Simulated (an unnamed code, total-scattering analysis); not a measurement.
## What would a diffractometer see in aqueous LiCl at 380 K?

The model: ab initio molecular dynamics with the unnamed code (revPBE-D3(BJ), plane waves, PAW default files, Langevin thermostat, no spin, fixed volume, H with the mass of D). The average runs over 0.94 ps of 92 atoms, so shells between rare elements are rough. Mean temperature 379 K, largest m.s.d. 1.24 Å², energy drift -2 meV an atom (last third less first, no steady trend), Langevin friction 10 ps⁻¹; the first quarter of the run is discarded. Preparation: last frame of a classical run of this cell, a melt at this density, then 0.7 ps at 380 K with a cheaper basis and a friction of 10 ps⁻¹ (mean temperature of the first stage 372 K), too short to forget the start in full. So short a stretch relaxes bonds and nearest shells but still remembers its start. The density is set to 1.150 g/cm³. Composition: 28 H2O, 4 Li+ and 4 Cl-; O 30.4, H 60.9, Li 4.3, Cl 4.3 atom %. Production: 134 frames 0.007 ps apart at 380 K, fixed volume (mean pressure 0.4 GPa).

The totals are in Faber–Ziman form. Below 4 Å⁻¹ the partials are summed on the cell's own reciprocal vectors (from 0.63 Å⁻¹) and folded with a Gaussian of σ = 0.14 Å⁻¹; above it they are transforms of g(r) out to 6.7 Å, tapered over the last 40 %. The fold lowers sharp peaks, and with so few vectors their positions are good to about 0.1 Å⁻¹. X-rays take neutral-atom form factors, neutrons coherent lengths (O 5.8037, H 6.6681, Li -1.93, Cl 9.5792 fm). Hydrogen is taken as deuterium. Absorption by Li is ignored. G(r) = 4πrρ₀[g(r) − 1] carries the resolution of a Lorch-windowed transform up to 20 Å⁻¹. The patterns are simulated, not measured. The cell is small: beyond half the box only the part of each shell inside it is counted, and low-Q values rest on few vectors.

Predict the maxima of S(Q) and G(r), and the first shells.

Density 1.150 g/cm³, ρ₀ = 0.0945 Å⁻³. Mean square displacements over the run: O 0.94, H 1.24, Li 0.40, Cl 0.58 Å² (damped by the Langevin friction of 10 ps⁻¹); the sample is a liquid as far as so short a run tells.

Maxima of S(Q), Q in Å⁻¹ (height): X-ray: 2.22 (2.17), 4.45 (1.30), 6.62 (1.17), 8.27 (1.06), 10.34 (1.04); neutron: 2.05 (2.08), 4.01 (0.92), 8.36 (1.18), 14.07 (1.08), 20.86 (1.06).

X-ray, Q (Å⁻¹) and value: 0.80 -0.99, 1.05 -0.93, 1.30 -0.55, 1.55 -0.19, 1.80 1.02, 2.05 1.91, 2.30 2.12, 2.55 1.47, 2.80 1.19, 3.05 0.95, 3.30 0.59, 3.55 0.55, 3.80 0.74, 4.05 1.08, 4.30 1.26, 4.55 1.28, 4.80 1.12, 5.05 0.91, 5.30 0.75, 5.55 0.73, 5.80 0.81, 6.05 0.95, 6.30 1.09, 6.55 1.16, 6.80 1.14, 7.05 1.05, 7.30 0.95, 7.55 0.92, 7.80 0.97, 8.05 1.04, 8.30 1.06, 8.55 1.04, 8.80 0.99, 9.05 0.97, 9.30 0.96, 9.55 0.97, 9.80 1.00, 10.05 1.03, 10.30 1.04, 10.55 1.03, 10.80 1.00, 11.05 0.97, 11.30 0.97, 11.55 0.98, 11.80 0.99

neutron, Q (Å⁻¹) and value: 0.80 0.09, 1.05 0.20, 1.30 0.48, 1.55 0.69, 1.80 1.74, 2.05 2.07, 2.30 1.83, 2.55 1.17, 2.80 0.84, 3.05 0.76, 3.30 0.81, 3.55 0.84, 3.80 0.86, 4.05 0.92, 4.30 0.88, 4.55 0.82, 4.80 0.76, 5.05 0.74, 5.30 0.77, 5.55 0.84, 5.80 0.91, 6.05 0.98, 6.30 1.02, 6.55 1.04, 6.80 1.05, 7.05 1.04, 7.30 1.04, 7.55 1.07, 7.80 1.11, 8.05 1.16, 8.30 1.18, 8.55 1.17, 8.80 1.14, 9.05 1.11, 9.30 1.07, 9.55 1.03, 9.80 0.98, 10.05 0.94, 10.30 0.91, 10.55 0.88, 10.80 0.86, 11.05 0.86, 11.30 0.86, 11.55 0.89, 11.80 0.91

Maxima of G(r), r in Å (Å⁻²): X-ray: 1.95 (-1.23), 3.16 (3.16), 3.94 (0.41); neutron: 0.98 (3.43), 1.55 (-0.13), 2.25 (-0.78), 3.35 (1.13).

| pair | first peak (Å) | g there | first minimum (Å) | g there | neighbours | kind | X-ray weight (f = Z) | neutron weight |
| --- | --- | --- | --- | --- | --- | --- | --- | --- |
| O–H | 0.98 | 30.5 | 1.26 | 0.00 | 2.0 H per O, 1.0 O per H | within molecules | 0.19 | 0.38 |
| H–H | 1.55 | 3.4 | 1.84 | 0.14 | 1.0 | within molecules | 0.02 | 0.43 |
| O–Li | 1.96 | 9.5 | 2.68 | 0.10 | 0.6 Li per O, 3.9 O per Li | between molecules | 0.04 | -0.01 |
| H–Cl | 2.15 | 2.8 | 2.78 | 0.48 | 0.4 Cl per H, 5.1 H per Cl | between molecules | 0.06 | 0.09 |
| H–Li | 2.62 | 3.6 | 3.20 | 0.51 | 0.6 Li per H, 9.0 H per Li | between molecules | 0.01 | -0.02 |
| O–O | 2.84 | 1.9 | 3.69 | 1.07 | 5.6 | between molecules | 0.39 | 0.08 |
| O–Cl | 3.14 | 3.4 | 3.72 | 0.86 | 0.9 Cl per O, 6.5 O per Cl | between molecules | 0.24 | 0.04 |
| Li–Cl | 4.65 | 3.3 | 5.84 | 0.29 | 3.8 Cl per Li, 3.8 Li per Cl | between molecules | 0.01 | 0.00 |

Distances within molecules give the sharpest pair functions, and with hydrogen they rule the neutron S(Q) at high Q: O–H 0.98 Å and H–H 1.55 Å (first peaks only). Between molecules or ions, shells with a clear end include O–Li at 1.96 Å (0.6 Li per O, 3.9 O per Li). On the last frame 91 % of the H on O, N or F point at an acceptor of another molecule or at an anion within hydrogen-bond range (2.35 Å to O, N, F; 2.85 Å to Cl, Br, I).

Measured cost of this study's runs, whether or not they are used above (unnamed code, revPBE-D3(BJ), LiH14ClO7, 92 atoms, k-mesh 1×1×1), all on 4 threads of Intel Xeon 6975P-C (Granite Rapids), shared host:

| run | cutoff | wall time |
| --- | --- | --- |
| dynamics of 712 steps | 320 eV | 16 min |
| dynamics of 1248 steps | 420 eV | 39 min |
